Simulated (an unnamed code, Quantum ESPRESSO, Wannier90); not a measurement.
# straight Ru chain, spacing 2.25 Å: Wannier functions and conductance, part 3 of 6

Aim: a Wannier model and the conductance steps that follow from it, for this wire: straight Ru chain, spacing 2.25 Å.

Quantum ESPRESSO 7.5 and Wannier90 3.1.0; plane-wave DFT, LDA, GBRV ultrasoft pseudopotentials; cross-check by the unnamed code with PAW datasets.

So far. Step 2 (Ground state): The run needed 11 iterations to bring the estimated error under 1e-07 Ry. Step 6 (Localisation, bands and conductance, with dis_win_max − …): The outer window must hold at least num_wann states at every k: widen it, with enough bands computed to fill it.

## (7) Neighbour list from wannier90 -pp

Level of this step: maximally localised Wannier functions and ballistic conductance; plane-wave DFT, LDA, GBRV ultrasoft pseudopotentials (Wannier90).

The cure tried: a wider outer window, at both ends where needed.

The .win file sets projections and windows: states in the frozen window are kept exactly, the outer window gives room to disentangle.

Input file wan.win:

```
num_wann = 9
num_bands = 37
num_iter = 200
num_print_cycles = 20
conv_tol = 1e-8
conv_window = 5
guiding_centres = true
dis_num_iter = 1500
dis_conv_tol = 1e-8
dis_win_min = -13.6431
dis_win_max = 17.3569
dis_froz_max = -1.1431
search_shells = 120
fermi_energy = -2.6431

transport = true
transport_mode = bulk
one_dim_axis = z
dist_cutoff = 17.9
dist_cutoff_mode = one_dim
tran_win_min = -4.0
tran_win_max = 2.0
tran_energy_step = 0.02

bands_plot = true
bands_num_points = 96
begin kpoint_path
G 0.0 0.0 0.0 Z 0.0 0.0 0.5
end kpoint_path

begin projections
Ru:s;p;d
end projections

begin unit_cell_cart
ang
  8.0000000000 0.0000000000 0.0000000000
  0.0000000000 8.0000000000 0.0000000000
  0.0000000000 0.0000000000 2.2500000000
end unit_cell_cart

begin atoms_frac
  Ru 0.0000000000 0.0000000000 0.0000000000
end atoms_frac

mp_grid = 1 1 16
begin kpoints
  0.0 0.0 0.0000000000
  0.0 0.0 0.0625000000
  0.0 0.0 0.1250000000
  0.0 0.0 0.1875000000
  0.0 0.0 0.2500000000
  0.0 0.0 0.3125000000
  0.0 0.0 0.3750000000
  0.0 0.0 0.4375000000
  0.0 0.0 0.5000000000
  0.0 0.0 0.5625000000
  0.0 0.0 0.6250000000
  0.0 0.0 0.6875000000
  0.0 0.0 0.7500000000
  0.0 0.0 0.8125000000
  0.0 0.0 0.8750000000
  0.0 0.0 0.9375000000
end kpoints
```

The run is started by

```
$ OMP_NUM_THREADS=1 wannier90.x -pp wan > wan.pp.log
```

What it wrote:

```text
[banner, memory and clock lines left out]
+---------------------------------------------------+
             |                                                   |
             |                   WANNIER90                       |
             |                                                   |
             +---------------------------------------------------+
             |                                                   |
             |        Welcome to the Maximally-Localized         |
             |        Generalized Wannier Functions code         |
             |                             |
             |                                                   |
             |                                                   |
             |  Wannier90 Developer Group:                       |
             |    Giovanni Pizzi    (EPFL)                       |
             |    Valerio Vitale    (Cambridge)                  |
             |    David Vanderbilt  (Rutgers University)         |
             |    Nicola Marzari    (EPFL)                       |
             |    Ivo Souza         (Universidad del Pais Vasco) |
             |    Arash A. Mostofi  (Imperial College London)    |
             |    Jonathan R. Yates (University of Oxford)       |
             |                                                   |
             |  For the full list of Wannier90 3.x authors,      |
             |  please check the code documentation and the      |
             |  README on the GitHub page of the code            |
             |                                                   |
             |                                                   |
             |                                                   |
             |  [ref] "Wannier90 as a community code:            |
             |        new features and applications",            |
             |        165902 (2020).                             |
             |            |
             |                                                   |
             |  in any publications arising from the use of      |
             |                                                   |
             |  [ref] "Maximally Localized Generalised Wannier   |
             |         Functions for Composite Energy Bands"     |
             |         N. Marzari and D. Vanderbilt              |
             |         Phys. Rev. B 56 12847 (1997)              |
             |                                                   |
             |  [ref] "Maximally Localized Wannier Functions     |
             |         for Entangled Energy Bands"               |
             |         I. Souza, N. Marzari and D. Vanderbilt    |
             |         Phys. Rev. B 65 035109 (2001)             |
             |                                                   |
             |                                                   |
             | Copyright (c) 1996-2020                           |
             |        The Wannier90 Developer Group and          |
             |        individual contributors                    |
             |                                                   |
             |      Release: 3.1.0        5th March    2020      |
             |                                                   |
             | This program is free software; you can            |
             | redistribute it and/or modify it under the terms  |
             | of the GNU General Public License as published by |
             | the Free Software Foundation; either version 2 of |
             | the License, or (at your option) any later version|
             |                                                   |
             | This program is distributed in the hope that it   |
             | will be useful, but WITHOUT ANY WARRANTY; without |
             | even the implied warranty of MERCHANTABILITY or   |
             | FITNESS FOR A PARTICULAR PURPOSE. See the GNU     |
             | General Public License for more details.          |
             |                                                   |
             | You should have received a copy of the GNU General|
             | Public License along with this program; if not,   |
             | write to the Free Software Foundation, Inc.,      |
             | 675 Mass Ave, Cambridge, MA 02139, USA.           |
             |                                                   |
             +---------------------------------------------------+
             +---------------------------------------------------+

 ******************************************************************************
 * -> Using CODATA 2006 constant values                                       *
 *    (                      *
 * -> Using Bohr value from CODATA                                            *
 ******************************************************************************

 Running in serial (with parallel executable)

                                    ------
                                    SYSTEM
                                    ------

                              Lattice Vectors (Ang)
                    a_1     8.000000   0.000000   0.000000
                    a_2     0.000000   8.000000   0.000000
                    a_3     0.000000   0.000000   2.250000

                   Unit Cell Volume:     144.00000  (Ang^3)

                        Reciprocal-Space Vectors (Ang^-1)
                    b_1     0.785398   0.000000   0.000000
                    b_2     0.000000   0.785398   0.000000
                    b_3     0.000000   0.000000   2.792527

 *----------------------------------------------------------------------------*
 |   Site       Fractional Coordinate          Cartesian Coordinate (Ang)     |
 +----------------------------------------------------------------------------+
 | Ru   1   0.00000   0.00000   0.00000   |    0.00000   0.00000   0.00000    |
 *----------------------------------------------------------------------------*
                                ------------
                                K-POINT GRID
                                ------------

             Grid size =  1 x  1 x 16      Total points =   16

 *---------------------------------- MAIN ------------------------------------*
 |  Number of Wannier Functions               :                 9             |
 |  Number of Objective Wannier Functions     :                 9             |
 |  Number of input Bloch states              :                37             |
 |  Output verbosity (1=low, 5=high)          :                 1             |
[...]
|  Write on-site energies <0n|H|0n> to file  :                 F             |
 |  Use guiding centre to control phases      :                 T             |
 |  Use phases for initial projections        :                 F             |
 |  Iterations before starting guiding centres:                 0             |
 |  Iterations between using guiding centres  :                 1             |
 *----------------------------------------------------------------------------*
 *------------------------------- DISENTANGLE --------------------------------*
 |  Using band disentanglement                :                 T             |
 |  Total number of iterations                :              1500             |
 |  Mixing ratio                              :             0.500             |
 |  Convergence tolerence                     :         1.000E-08             |
 |  Convergence window                        :                 3             |
 *----------------------------------------------------------------------------*
 *-------------------------------- PLOTTING ----------------------------------*
 |  Plotting interpolated bandstructure       :                 T             |
 |   Number of K-path sections                :                 1             |
 |   Divisions along first K-path section     :                96             |
 |   Output format                            :           gnuplot             |
 |   Output mode                              :               s-k             |
 *----------------------------------------------------------------------------*
 |   K-space path sections:                                                   |
 |    From: G       0.000  0.000  0.000     To: Z       0.000  0.000  0.500   |
 *----------------------------------------------------------------------------*
 *------------------------------- TRANSPORT ----------------------------------*
 |  Transport mode                            :              bulk             |
 |   Hamiltonian from external files          :                 F             |
 |   System extended in                       :                 z             |
 |   Centre of the unit cell to which WF are translated (fract. coords):      |
 |                                       0.000000,    0.000000,    0.000000   |
 |  Fermi energy (eV)                         :            -2.643             |
 *----------------------------------------------------------------------------*

 *---------------------------------- K-MESH ----------------------------------*
 +----------------------------------------------------------------------------+
 |                    Distance to Nearest-Neighbour Shells                    |
 |                    ------------------------------------                    |
 |          Shell             Distance (Ang^-1)          Multiplicity         |
 |          -----             -----------------          ------------         |
 |             1                   0.174533                      2            |
 |             2                   0.349066                      2            |
 |             3                   0.523599                      2            |
 |             4                   0.698132                      2            |
 |             5                   0.785398                      4            |
 |             6                   0.804557                      8            |
 |             7                   0.859475                      8            |
 |             8                   0.872665                      2            |
 |             9                   0.943931                      8            |
 |            10                   1.047198                      2            |
 |            11                   1.050827                      8            |
 |            12                   1.110721                      4            |
 |            13                   1.124350                      8            |
 |            14                   1.164280                      8            |
 |            15                   1.174050                      8            |
 |            16                   1.221730                      2            |
[...]
|           113                   3.009112                     16            |
 |           114                   3.019218                     16            |
 |           115                   3.035569                     16            |
 |           116                   3.039329                      8            |
 |           117                   3.053079                     16            |
 |           118                   3.069250                      8            |
 |           119                   3.084101                     16            |
 |           120                   3.139168                     16            |
 +----------------------------------------------------------------------------+
 | The b-vectors are chosen automatically                                     |
 | The following shells are used:   1,  5                                     |
 +----------------------------------------------------------------------------+
 |                        Shell   # Nearest-Neighbours                        |
 |                        -----   --------------------                        |
 |                          1               2                                 |
 |                          5               4                                 |
 +----------------------------------------------------------------------------+
 | Completeness relation is fully satisfied [Eq. (B1), PRB 56, 12847 (1997)]  |
 +----------------------------------------------------------------------------+
 |                  b_k Vectors (Ang^-1) and Weights (Ang^2)                  |
 |                  ----------------------------------------                  |
 |            No.         b_k(x)      b_k(y)      b_k(z)        w_b           |
 |            ---        --------------------------------     --------        |
 |             1         0.000000    0.000000    0.174533    16.414032        |
 |             2         0.000000    0.000000   -0.174533    16.414032        |
 |             3         0.785398    0.000000    0.000000     0.810569        |
 |             4         0.000000    0.785398    0.000000     0.810569        |
 |             5         0.000000   -0.785398    0.000000     0.810569        |
 |             6        -0.785398    0.000000    0.000000     0.810569        |
 +----------------------------------------------------------------------------+
 |                           b_k Directions (Ang^-1)                          |
 |                           -----------------------                          |
 |            No.           x           y           z                         |
 |            ---        --------------------------------                     |
 |             1         0.000000    0.000000    0.174533                     |
 |             2         0.785398    0.000000    0.000000                     |
 |             3         0.000000    0.785398    0.000000                     |
 +----------------------------------------------------------------------------+

 *============================================================================*

 Starting a new Wannier90 calculation ...

 Exiting... wan.nnkp written.
```

Hardware: 1 MPI rank of Intel Xeon Platinum 8488C (Sapphire Rapids), shared host.

## (8) Overlaps and projections

pw2wannier90.x computes the overlaps between neighbouring k-points and the projections.

Input file wan.p2w.in:

```
&inputpp
  prefix = 'nscf'
  outdir = './out'
  seedname = 'wan'
  write_mmn = .true.
  write_amn = .true.
  write_unk = .false.
/
```

The run is started by

```
$ OMP_NUM_THREADS=1 mpirun -n 4 pw2wannier90.x -in wan.p2w.in > wan.p2w.out
```

What it wrote:

```text
[banner, memory and clock lines left out]
Program PW2WANNIER v.7.5 starts
[citation notice left out]

[...]
Reading nscf_save data

     ./out/nscf.save/

[...]
negative rho (up, down):  5.921E-02 0.000E+00
     Reading collected, re-writing distributed wavefunctions

      Spin CASE ( default = unpolarized )

  Wannier mode is: standalone

  -----------------
  *** Reading nnkp
  -----------------

  Checking info from wannier.nnkp file

  - Real lattice is ok
  - Reciprocal lattice is ok
  - K-points are ok
  - Number of wannier functions is ok (  9)
  - All guiding functions are given

  Projections:
    0.000000    0.000000    0.000000  0  1  1    1.000000
    0.000000    0.000000    0.000000  1  1  1    1.000000
    0.000000    0.000000    0.000000  1  2  1    1.000000
    0.000000    0.000000    0.000000  1  3  1    1.000000
    0.000000    0.000000    0.000000  2  1  1    1.000000
    0.000000    0.000000    0.000000  2  2  1    1.000000
    0.000000    0.000000    0.000000  2  3  1    1.000000
    0.000000    0.000000    0.000000  2  4  1    1.000000
    0.000000    0.000000    0.000000  2  5  1    1.000000

  Reading data about k-point neighbours

  All neighbours are found

  Opening pp-files

  *** Compute  A projections

  Number of local k points =       16
       1       2       3       4       5       6       7       8       9      10
      11      12      13      14      15      16
  AMN calculated

  ---------------
  *** Compute  M
  ---------------

  Number of local k points =       16
       1       2       3       4       5       6       7       8       9      10
      11      12      13      14      15      16
  MMN calculated

  *** Orbital terms are not computed

  *** SHC terms are not computed

  ----------------
  *** Write bands
  ----------------

  *** Plot info is not printed

  *** Parity info is not printed

  ------------
  *** Stop pp
  ------------

     Internal routines:
```

(Part 3 of 6 ends here.)

[Logs are printed without paths, hosts, clocks, repeated set-up lines and the standing remarks that a program may print on its own settings, such as how far it seeks lower states.]

[Hosts, paths, dates, database ids (printed as entryN), source tags and the programs' standing remarks are cut or masked in the printed files.]

[Maps of the electrostatic potential energy from the unnamed code leave out the sawtooth potential of an applied field or a dipole correction, so their vacuum need not be flat; planar profiles and work functions include it.]
